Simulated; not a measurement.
# La on Au(100): change of the work function

Aim: the work function of Au(100) at several coverages of La (hollow site), and the dipole that each adsorbate carries.

Method: plane-wave DFT, LDA, built-in PAW.

**1. Set-up**

The cell holds 4 atoms: 4 Au. Its edges and angles: a = 2.885 Å, b = 2.885 Å, c = 24.120 Å, α = 90.0°, β = 90.0°, γ = 90.0°. Vacuum lies along c.

**2. The clean slab**

The bare slab comes first, as the zero from which every change is counted. The two lowest layers are held at bulk places and the upper ones relax. The dipole correction removes the false field that a one-sided slab makes across the periodic vacuum, so each face gets a flat vacuum level of its own.

input.yaml reads:

```yaml
crystal:
  lattice:
    - [2.8849956672, 0.0, 0.0]
    - [0.0, 2.8849956672, 0.0]
    - [0.0, 0.0, 24.12]
  atoms:
    - { symbol: Au, position: [0.5, 0.5, 0.3731343284] }
    - { symbol: Au, position: [0.0, 0.0, 0.4577114428] }
    - { symbol: Au, position: [0.5, 0.5, 0.5422885572] }
    - { symbol: Au, position: [0.0, 0.0, 0.6268656716] }
kpoints:
  mp_grid: { grid: [10, 10, 1] }
hamiltonian:
  xc: lda
scf:
  occupations: { method: fermi_dirac, width: 0.1 }
  convergence: { dr2_threshold: 1.0e-08 }
efield:
  axis: 3
  dipole_correction: true
  ramp_position: 0.97
  ramp_width: 0.06
relax:
  f_tol: 0.02
  max_steps: 60
  constraints: [{ sites: [0, 1] }]
output:
  write_potential: true
  write_density: true
  volumetric_format: npy
```

Command:

```
$ dft run input.yaml --threads 4 --pin off --max-ram 12288MiB --backend cpu --events-out ev --progress --plain --runs-dir out
```

Numbers of over 12 decimals in the logs are rounded to 6 here.

The log of the run:

```text
Engine: dft, x86_64-unknown-linux-gnu
Pseudopotentials: kind: paw
Pseudopotential: Au, paw, valence charge 19, recommended cutoff 420 eV (normal), Au.paw
Functional definition: SPW92
  exchange = slater_x
  correlation = pw_c
Crystal: 4 atoms, lattice volume = 200.756 Å³
Basis set: ecut = 420 eV, 3901 PW (Γ)
Bands: 46, of which v1, the nominal top of the filled ones, is band 38 counted from 1 (37 counted from 0)
Symmetry: 8 space group operations
k-points: 21 of 100
Non-local potential: Au, projectors of the file, l = 0: 3, l = 1: 2, l = 2: 2, l = 3: 1
PAW form: soft (Blöchl's): semilocal exchange-correlation on the pseudo side does not see the compensation charge
PAW frozen core: Au, regenerated for the run's functional, and the local potential with it (the file was generated under x = pbe(κ = 0.804, μ = 0.219515), c = pbe(β = 0.066725))
PAW one-centre angular grid: Au, 590 points (default); XC on 64 Gauss nodes
Initial density: superposition of atomic densities (neutral atoms: chi_scale 0, normalization atom), corrected by the library's trained network
Initial wavefunctions: pseudopotential atomic-orbital guess
Functional: x = slater, c = lda
SCF iter   1: F=—  HF=-51458.360975 eV  |F-HF|=—  |Δ(HF+E_count)|=         —  Δρ=6.01e-3  dr2=2.71e-1  ethr=1.77e-3  p=0.000 e·Å  D=3.85e-13 V/Å  ΔV_dip=-0.00 eV  dr2_dipole=8.52e-8  V_vac-E_F(+/−)=5.08/5.08 eV  ⟨swp⟩=8.9  Hψ=4422  notcnv=0  defer=7
efield: sawtooth ramp at fractional position 0.9700 (set: `efield.ramp_position`, or a place that a band, a saddle search or an elastic batch's reference lends), width 0.0600; the density the first Hamiltonian is built on has a dipole p = 0.000 e·Å; the dipole correction subtracts the counter field D = 3.85e-13 V/Å, which shifts the + side's vacuum level by -0.00 eV against the − side's; the planar-averaged density in the ramp window peaks in size at 5.1e-6 e/Å³
preconditioner: auto → LDOS  [metal: Δε(μ)=0.224 eV  Ē_g=8.821 eV  σ=0.100 eV  W_gap=0.49  n_scr=44 (ndim 8)  ℏωp=17.4 eV  f_vac=0.605  D(μ)=1.31/eV (n_scr^D=8)  β→1.0]
SCF iter   2: F=—  HF=-51458.350957 eV  |F-HF|=—  |Δ(HF+E_count)|=   1.00e-2  Δρ=5.11e-3  dr2=8.43e-2  ethr=3.57e-4  p=-0.000 e·Å  D=-1.86e-5 V/Å  ΔV_dip=0.00 eV  dr2_dipole=2.17e-7  V_vac-E_F(+/−)=5.54/5.54 eV  ⟨swp⟩=2.2  Hψ=1729  notcnv=0  defer=32
SCF iter   3: F=—  HF=-51458.334630 eV  |F-HF|=—  |Δ(HF+E_count)|=   1.63e-2  Δρ=1.20e-3  dr2=4.48e-3  ethr=1.11e-4  p=-0.000 e·Å  D=-1.24e-5 V/Å  ΔV_dip=0.00 eV  dr2_dipole=2.35e-8  V_vac-E_F(+/−)=5.41/5.41 eV  ⟨swp⟩=2.0  Hψ=1517  notcnv=0  defer=32
SCF iter   4: F=—  HF=-51458.333619 eV  |F-HF|=—  |Δ(HF+E_count)|=   1.01e-3  Δρ=1.92e-4  dr2=1.28e-4  ethr=5.89e-6  p=-0.000 e·Å  D=-5.79e-6 V/Å  ΔV_dip=0.00 eV  dr2_dipole=3.85e-9  V_vac-E_F(+/−)=5.45/5.45 eV  ⟨swp⟩=3.1  Hψ=1765  notcnv=0  defer=32
SCF iter   5: F=—  HF=-51458.333620 eV  |F-HF|=—  |Δ(HF+E_count)|=   1.27e-6  Δρ=5.05e-5  dr2=7.06e-6  ethr=1.68e-7  p=-0.000 e·Å  D=-2.40e-6 V/Å  ΔV_dip=0.00 eV  dr2_dipole=8.05e-10  V_vac-E_F(+/−)=5.46/5.46 eV  ⟨swp⟩=2.1  Hψ=1429  notcnv=0  defer=32
SCF iter   6: F=—  HF=-51458.333634 eV  |F-HF|=—  |Δ(HF+E_count)|=   1.36e-5  Δρ=2.10e-5  dr2=1.13e-6  ethr=9.30e-9  p=-0.000 e·Å  D=-9.00e-7 V/Å  ΔV_dip=0.00 eV  dr2_dipole=1.12e-10  V_vac-E_F(+/−)=5.46/5.46 eV  ⟨swp⟩=2.8  Hψ=1810  notcnv=0  defer=32
SCF iter   7: F=—  HF=-51458.333633 eV  |F-HF|=—  |Δ(HF+E_count)|=   1.32e-7  Δρ=4.77e-6  dr2=1.02e-7  ethr=1.49e-9  p=-0.000 e·Å  D=-1.66e-7 V/Å  ΔV_dip=0.00 eV  dr2_dipole=1.99e-12  V_vac-E_F(+/−)=5.46/5.46 eV  ⟨swp⟩=2.4  Hψ=1545  notcnv=0  defer=32
SCF iter   8: F=—  HF=-51458.333634 eV  |F-HF|=—  |Δ(HF+E_count)|=   7.41e-8  Δρ=1.85e-6  dr2=1.07e-8  ethr=1.32e-11  p=-0.000 e·Å  D=-2.91e-8 V/Å  ΔV_dip=0.00 eV  dr2_dipole=1.93e-13  V_vac-E_F(+/−)=5.46/5.46 eV  ⟨swp⟩=10.7  Hψ=7086  notcnv=0
SCF iter   9: F=-51458.333634 eV  HF=-51458.333634 eV  |F-HF|=2.84e-9  |Δ(HF+E_count)|=   1.34e-8  Δρ=6.56e-7  dr2=7.82e-10  ethr=1.32e-11  p=-0.000 e·Å  D=-9.75e-9 V/Å  ΔV_dip=0.00 eV  dr2_dipole=1.61e-13  V_vac-E_F(+/−)=5.46/5.46 eV  ⟨swp⟩=9.3  Hψ=6332  notcnv=0
SCF 1 converged in 9 iterations: F = -51458.333634 eV  dr2 = 7.82e-10
  greatest PAW one-centre occupation: 1.003 electrons in one spin orbital (limit 2), on the Au atom at site 1 (counted from 0), in its partial waves of l = 0
relax step   1: F+E_penalty+E_count = -51458.33363358 eV  Δ(F+E_penalty+E_count) = +0.000e0 eV  max|allowed force component| = 3.725e-1 eV/Å  Δτ_max = 0.0000 Å  (9 SCF iters, accepted)
Initial density: handed on by an earlier stage of this run
Initial wavefunctions: those handed on with the density
iter 1 solved again at ethr=1.05e-4 eV; its pass at ethr=3.10e-3 eV (dr2=8.01e-2 eV) is discarded
SCF iter   1: F=—  HF=-51458.371026 eV  |F-HF|=—  |Δ(HF+E_count)|=         —  Δρ=6.25e-3  dr2=7.67e-2  ethr=1.05e-4  p=0.000 e·Å  D=9.37e-7 V/Å  ΔV_dip=-0.00 eV  dr2_dipole=1.03e-3  V_vac-E_F(+/−)=5.43/5.43 eV  ⟨swp⟩=2.0  Hψ=4102  notcnv=0  defer=28
efield: sawtooth ramp at fractional position 0.9700 (set: `efield.ramp_position`, or a place that a band, a saddle search or an elastic batch's reference lends), width 0.0600; the density the first Hamiltonian is built on has a dipole p = 0.000 e·Å; the dipole correction subtracts the counter field D = 9.37e-7 V/Å, which shifts the + side's vacuum level by -0.00 eV against the − side's; the planar-averaged density in the ramp window peaks in size at 6.0e-6 e/Å³
preconditioner: auto → LDOS  [metal: Δε(μ)=0.028 eV  Ē_g=9.119 eV  σ=0.100 eV  W_gap=0.07  n_scr=44 (ndim 8)  ℏωp=17.4 eV  f_vac=0.612  D(μ)=1.24/eV (n_scr^D=8)  β→1.0]
SCF iter   2: F=—  HF=-51458.377317 eV  |F-HF|=—  |Δ(HF+E_count)|=   6.29e-3  Δρ=5.37e-3  dr2=1.24e-1  ethr=1.01e-4  p=-0.008 e·Å  D=-6.92e-3 V/Å  ΔV_dip=0.17 eV  dr2_dipole=5.83e-3  V_vac-E_F(+/−)=5.63/5.47 eV  ⟨swp⟩=2.8  Hψ=1709  notcnv=0  defer=28
SCF iter   3: F=—  HF=-51458.349275 eV  |F-HF|=—  |Δ(HF+E_count)|=   2.80e-2  Δρ=7.81e-4  dr2=1.32e-3  ethr=1.01e-4  p=0.002 e·Å  D=1.63e-3 V/Å  ΔV_dip=-0.04 eV  dr2_dipole=6.93e-5  V_vac-E_F(+/−)=5.41/5.45 eV  ⟨swp⟩=2.0  Hψ=1691  notcnv=0  defer=30
SCF iter   4: F=—  HF=-51458.348980 eV  |F-HF|=—  |Δ(HF+E_count)|=   2.96e-4  Δρ=2.68e-4  dr2=2.32e-4  ethr=1.74e-6  p=0.002 e·Å  D=2.00e-3 V/Å  ΔV_dip=-0.05 eV  dr2_dipole=5.48e-9  V_vac-E_F(+/−)=5.41/5.46 eV  ⟨swp⟩=3.2  Hψ=1974  notcnv=0  defer=31
SCF iter   5: F=—  HF=-51458.348929 eV  |F-HF|=—  |Δ(HF+E_count)|=   5.08e-5  Δρ=6.21e-5  dr2=9.25e-6  ethr=3.05e-7  p=0.003 e·Å  D=2.29e-3 V/Å  ΔV_dip=-0.06 eV  dr2_dipole=1.44e-8  V_vac-E_F(+/−)=5.40/5.46 eV  ⟨swp⟩=2.0  Hψ=1393  notcnv=0  defer=31
SCF iter   6: F=—  HF=-51458.348923 eV  |F-HF|=—  |Δ(HF+E_count)|=   5.95e-6  Δρ=1.86e-5  dr2=8.97e-7  ethr=1.22e-8  p=0.003 e·Å  D=2.36e-3 V/Å  ΔV_dip=-0.06 eV  dr2_dipole=1.42e-8  V_vac-E_F(+/−)=5.40/5.46 eV  ⟨swp⟩=2.2  Hψ=1604  notcnv=0  defer=32
SCF iter   7: F=—  HF=-51458.348923 eV  |F-HF|=—  |Δ(HF+E_count)|=   1.12e-7  Δρ=3.99e-6  dr2=2.85e-8  ethr=1.18e-9  p=0.003 e·Å  D=2.40e-3 V/Å  ΔV_dip=-0.06 eV  dr2_dipole=2.06e-10  V_vac-E_F(+/−)=5.40/5.46 eV  ⟨swp⟩=2.4  Hψ=1698  notcnv=0  defer=32
SCF iter   8: F=-51458.348923 eV  HF=-51458.348923 eV  |F-HF|=1.53e-10  |Δ(HF+E_count)|=   1.82e-8  Δρ=1.56e-6  dr2=4.48e-9  ethr=1.32e-11  p=0.003 e·Å  D=2.41e-3 V/Å  ΔV_dip=-0.06 eV  dr2_dipole=2.84e-10  V_vac-E_F(+/−)=5.40/5.46 eV  ⟨swp⟩=10.4  Hψ=6865  notcnv=0
SCF 2 converged in 8 iterations: F = -51458.348923 eV  dr2 = 4.48e-9
relax step   2: F+E_penalty+E_count = -51458.34892318 eV  Δ(F+E_penalty+E_count) = -1.529e-2 eV  max|allowed force component| = 2.700e-1 eV/Å  Δτ_max = 0.1946 Å  (8 SCF iters, accepted)
SCF iter   1: F=—  HF=-51458.357792 eV  |F-HF|=—  |Δ(HF+E_count)|=         —  Δρ=1.94e-3  dr2=6.37e-3  ethr=9.84e-5  p=0.003 e·Å  D=2.41e-3 V/Å  ΔV_dip=-0.06 eV  dr2_dipole=1.93e-7  V_vac-E_F(+/−)=5.41/5.46 eV  ⟨swp⟩=4.9  Hψ=3029  notcnv=0  defer=33
efield: sawtooth ramp at fractional position 0.9700 (set: `efield.ramp_position`, or a place that a band, a saddle search or an elastic batch's reference lends), width 0.0600; the density the first Hamiltonian is built on has a dipole p = 0.003 e·Å; the dipole correction subtracts the counter field D = 2.41e-3 V/Å, which shifts the + side's vacuum level by -0.06 eV against the − side's; the planar-averaged density in the ramp window peaks in size at 3.7e-6 e/Å³
preconditioner: auto → LDOS  [metal: Δε(μ)=0.011 eV  Ē_g=9.079 eV  σ=0.100 eV  W_gap=0.03  n_scr=44 (ndim 8)  ℏωp=17.4 eV  f_vac=0.611  D(μ)=1.27/eV (n_scr^D=8)  β→1.0]
SCF iter   2: F=—  HF=-51458.358496 eV  |F-HF|=—  |Δ(HF+E_count)|=   7.04e-4  Δρ=1.52e-3  dr2=1.26e-2  ethr=8.39e-6  p=0.005 e·Å  D=4.72e-3 V/Å  ΔV_dip=-0.11 eV  dr2_dipole=1.21e-3  V_vac-E_F(+/−)=5.35/5.46 eV  ⟨swp⟩=2.9  Hψ=1943  notcnv=0  defer=33
SCF iter   3: F=—  HF=-51458.356009 eV  |F-HF|=—  |Δ(HF+E_count)|=   2.49e-3  Δρ=3.06e-4  dr2=3.52e-4  ethr=8.39e-6  p=0.002 e·Å  D=1.86e-3 V/Å  ΔV_dip=-0.04 eV  dr2_dipole=4.25e-5  V_vac-E_F(+/−)=5.42/5.46 eV  ⟨swp⟩=2.0  Hψ=1571  notcnv=0  defer=33
SCF iter   4: F=—  HF=-51458.355958 eV  |F-HF|=—  |Δ(HF+E_count)|=   5.04e-5  Δρ=1.78e-4  dr2=9.72e-5  ethr=4.63e-7  p=0.002 e·Å  D=1.79e-3 V/Å  ΔV_dip=-0.04 eV  dr2_dipole=1.57e-7  V_vac-E_F(+/−)=5.42/5.46 eV  ⟨swp⟩=3.0  Hψ=1935  notcnv=0  defer=33
SCF iter   5: F=—  HF=-51458.355933 eV  |F-HF|=—  |Δ(HF+E_count)|=   2.57e-5  Δρ=7.85e-5  dr2=1.68e-5  ethr=1.28e-7  p=0.002 e·Å  D=1.64e-3 V/Å  ΔV_dip=-0.04 eV  dr2_dipole=1.64e-9  V_vac-E_F(+/−)=5.42/5.46 eV  ⟨swp⟩=2.0  Hψ=1330  notcnv=0  defer=33
SCF iter   6: F=—  HF=-51458.355930 eV  |F-HF|=—  |Δ(HF+E_count)|=   3.12e-6  Δρ=1.67e-5  dr2=1.12e-6  ethr=2.21e-8  p=0.002 e·Å  D=1.59e-3 V/Å  ΔV_dip=-0.04 eV  dr2_dipole=3.16e-9  V_vac-E_F(+/−)=5.42/5.46 eV  ⟨swp⟩=2.0  Hψ=1418  notcnv=0  defer=33
SCF iter   7: F=—  HF=-51458.355930 eV  |F-HF|=—  |Δ(HF+E_count)|=   3.88e-7  Δρ=3.49e-6  dr2=3.09e-8  ethr=1.47e-9  p=0.002 e·Å  D=1.57e-3 V/Å  ΔV_dip=-0.04 eV  dr2_dipole=6.04e-12  V_vac-E_F(+/−)=5.42/5.46 eV  ⟨swp⟩=2.0  Hψ=1479  notcnv=0  defer=33
SCF iter   8: F=-51458.355930 eV  HF=-51458.355930 eV  |F-HF|=1.34e-9  |Δ(HF+E_count)|=   1.34e-9  Δρ=8.30e-7  dr2=1.91e-9  ethr=1.32e-11  p=0.002 e·Å  D=1.57e-3 V/Å  ΔV_dip=-0.04 eV  dr2_dipole=4.99e-12  V_vac-E_F(+/−)=5.42/5.46 eV  ⟨swp⟩=10.5  Hψ=7043  notcnv=0
SCF 3 converged in 8 iterations: F = -51458.355930 eV  dr2 = 1.91e-9
relax step   3: F+E_penalty+E_count = -51458.35592993 eV  Δ(F+E_penalty+E_count) = -7.007e-3 eV  max|allowed force component| = 4.011e-3 eV/Å  Δτ_max = 0.0625 Å  (8 SCF iters, accepted)
NSCF: frozen V_eff on 21 k-points
the band table was solved once a step of the walk had ended and its energy, with any forces and stress, was formed, with the checks that follow a solve (5140 applications of the Hamiltonian). They found nothing against the state; the energy, forces and stress were not computed again (output.eigenvalues in the input reference)
WARN: The output density's exchange-correlation potential varies sharply where the density is thin. Do not read a vacuum level from v_tot or v_xc, or from such a field of the output density. On a cell that repeats whose density bears no net charge and no dipole along the vacuum's axis use v_es (v_loc + v_h of the components); under efield.dipole_correction with no amplitude use v_es + v_field, which holds any externa [...]
SCF converged after 8 iterations
Free energy (F): -51458.355930 eV
Harris-Foulkes:  -51458.355930 eV  (|F-HF|=1.34e-9)
Internal energy: -51458.314157 eV  (E = F + TS)
E sigma→0 (E₀):  -51458.335043 eV
Entropy (-TS):   -0.041773 eV (-10.443 meV/atom)
Fermi energy:    3.255371 eV
Dipole field:    D = 0.001567 V/Å  (p = 0.001739 e·Å, saw-weighted, corrected)
Work function:   Φ+ = 5.4203 eV   Φ− = 5.4581 eV
Levels:          The Fermi level and band energies are counted from a zero that moves with the ramp; work functions are not
--- Per-component energies (eV) ---
  E_band       = -2130.046301
  E_kinetic    = 2419.017535
  E_local      = -122014.038142  (includes V_loc(G=0)·N_el)
  E_nonlocal   = 326.316828
  E_hartree    = 59852.610522
  E_xc         = -904.230526
  E_vxc        = -1096.623976  (∫ρ·V_xc dr)
  E_paw        = -37694.593282  (= ΣΔE_a)
  E_vpaw       = -1469.944331  (= ΣTr[D̂ρ^β])
  E_aug_tail   = 0.005377  (compensation charges beyond the density's cutoff)
  E_efield     = 0.000001  (sawtooth field / dipole correction)
  E_vefield    = 0.005402  (∫n·V_field dr)
  E_ewald      = 46554.506659
  E_core_change = 2.090871  (= ΣΔE_core)
  E_smearing   = -0.041773  (= −TS)
  E_closure    = -0.000000  (closes the sum)
  Σ components = -51458.355930   (vs F -51458.355930, Δ=0.00e0)
--- Forces (eV/Å), atoms counted from 1 ---
  atom   1  Au     0.00000000    -0.00000000     0.36678189
  atom   2  Au    -0.00000000     0.00000000    -0.36931538
  atom   3  Au     0.00000000     0.00000000     0.00401130
  atom   4  Au    -0.00000000     0.00000000    -0.00147441
  max |Σ_I F_I| component: 3.40e-6 eV/Å
--- Band table (eV; the first three rows and the last of 21) ---
  k-point 0: bands = [... 34 lower, 0.8521, 1.2989, 1.4404, 1.5610, 1.5610, 2.8324, 4.6720, 8.5017, ... 4 higher]
  k-point 1: bands = [... 34 lower, 1.0557, 1.1436, 1.3434, 1.3739, 1.6113, 3.2643, 5.2668, 8.6505, ... 4 higher]
  k-point 2: bands = [... 34 lower, 0.9226, 0.9631, 1.3661, 1.5791, 1.7037, 4.1552, 6.5345, 8.8957, ... 4 higher]
  k-point 20: bands = [... 34 lower, 2.0722, 2.1585, 5.3282, 5.3282, 7.8852, 7.8852, 8.2961, 8.3224, ... 4 higher]
--- Relaxed structure (3 steps of the walk, 3 accepted, 0 SCFs on fresh bases) ---
  F+E_penalty+E_count = -51458.35592993 eV   max|allowed force component| = 4.011e-3 eV/Å
  atoms:
    - { symbol: Au, position: [0.5, 0.5, 0.373134] }
    - { symbol: Au, position: [0.0, 0.0, 0.457711] }
    - { symbol: Au, position: [0.5, 0.5, 0.540250] }
    - { symbol: Au, position: [-8.89994399508649e-18, 0.0, 0.621387] }
```

Wall time 8.4 s (4 threads of Intel Xeon 6975P-C (Granite Rapids), shared host); peak memory 0.57 GiB; 31 s of CPU time.

The steps of the relaxation:

```
step  energy less that of the first step (eV)  largest force component (eV/Å)
   1                                   0.0000                          0.3725
   2                                  -0.0153                          0.2700
   3                                  -0.0223                          0.0040
```

The run keeps the 8 symmetry operations that it works with, so distortions that break them were not tested.

The atoms that moved most (Å):

```
atom     dx     dy      dz  length
 Au4  0.000  0.000  -0.132   0.132
 Au3  0.000  0.000  -0.049   0.049
```

The relaxed structure:

```xyz
4
Lattice="2.8850 0.0000 0.0000 0.0000 2.8850 0.0000 0.0000 0.0000 24.1200" Properties=species:S:1:pos:R:3
Au    1.4425    1.4425    9.0000
Au    0.0000    0.0000   11.0400
Au    1.4425    1.4425   13.0308
Au    0.0000    0.0000   14.9878
```

This step gave:

* energy at zero smearing: -51458.3350 eV
* work function, upper face: 5.420 eV
* work function, lower face: 5.458 eV
* dipole along the normal: 0.001739 e·Å
* step between the vacuum levels: -0.03779 eV

Running mean over 2.04 Å of the planar mean; the ramp of the sawtooth is left out. The electron's electrostatic potential energy less the Fermi level by z:

z (Å), electron's electrostatic potential energy less the Fermi level (eV) and a bar from the least value:
```
      3.0       5.46 ##############################
      3.5       5.46 ##############################
      4.0       5.46 ##############################
      4.5       5.46 ##############################
      5.0       5.46 ##############################
      5.5       5.45 ##############################
      6.0       5.42 ##############################
      6.5       5.30 ##############################
      7.0       4.82 #############################
      7.5       2.63 ########################
      8.0      -1.66 ###############
      8.5      -5.83 #######
      9.0      -7.72 ###
      9.5      -8.15 ##
     10.0      -8.30 ##
     10.5      -8.42 #
     11.0      -8.56 #
     11.5      -8.83 #
     12.0      -8.99 
     12.5      -8.91 
     13.0      -8.74 #
     13.5      -9.01 
     14.0      -9.12 
     14.5      -8.75 #
     15.0      -7.90 ##
     15.5      -5.83 #######
     16.0      -1.60 ###############
     16.5       2.68 ########################
     17.0       4.79 #############################
     17.5       5.27 ##############################
     18.0       5.38 ##############################
     18.5       5.41 ##############################
     19.0       5.42 ##############################
     19.5       5.42 ##############################
     20.0       5.42 ##############################
     20.5       5.42 ##############################
     21.0       5.42 ##############################
```

The relaxation took 3 steps and lowered the energy by 0.022 eV; the largest force on the free atoms ends at 0.0040 eV/Å.

The work function of the upper face is 5.42 eV.

[end of part 1 of 5]

[Logs are printed without paths, hosts, clocks, repeated set-up lines and the standing remarks that a program may print on its own settings, such as how far it seeks lower states.]

[Hosts, paths, dates, database ids (printed as entryN), source tags and the programs' standing remarks are cut or masked in the printed files.]

[Maps of the electrostatic potential energy from the program leave out the sawtooth potential of an applied field or a dipole correction, so their vacuum need not be flat; planar profiles and work functions include it.]
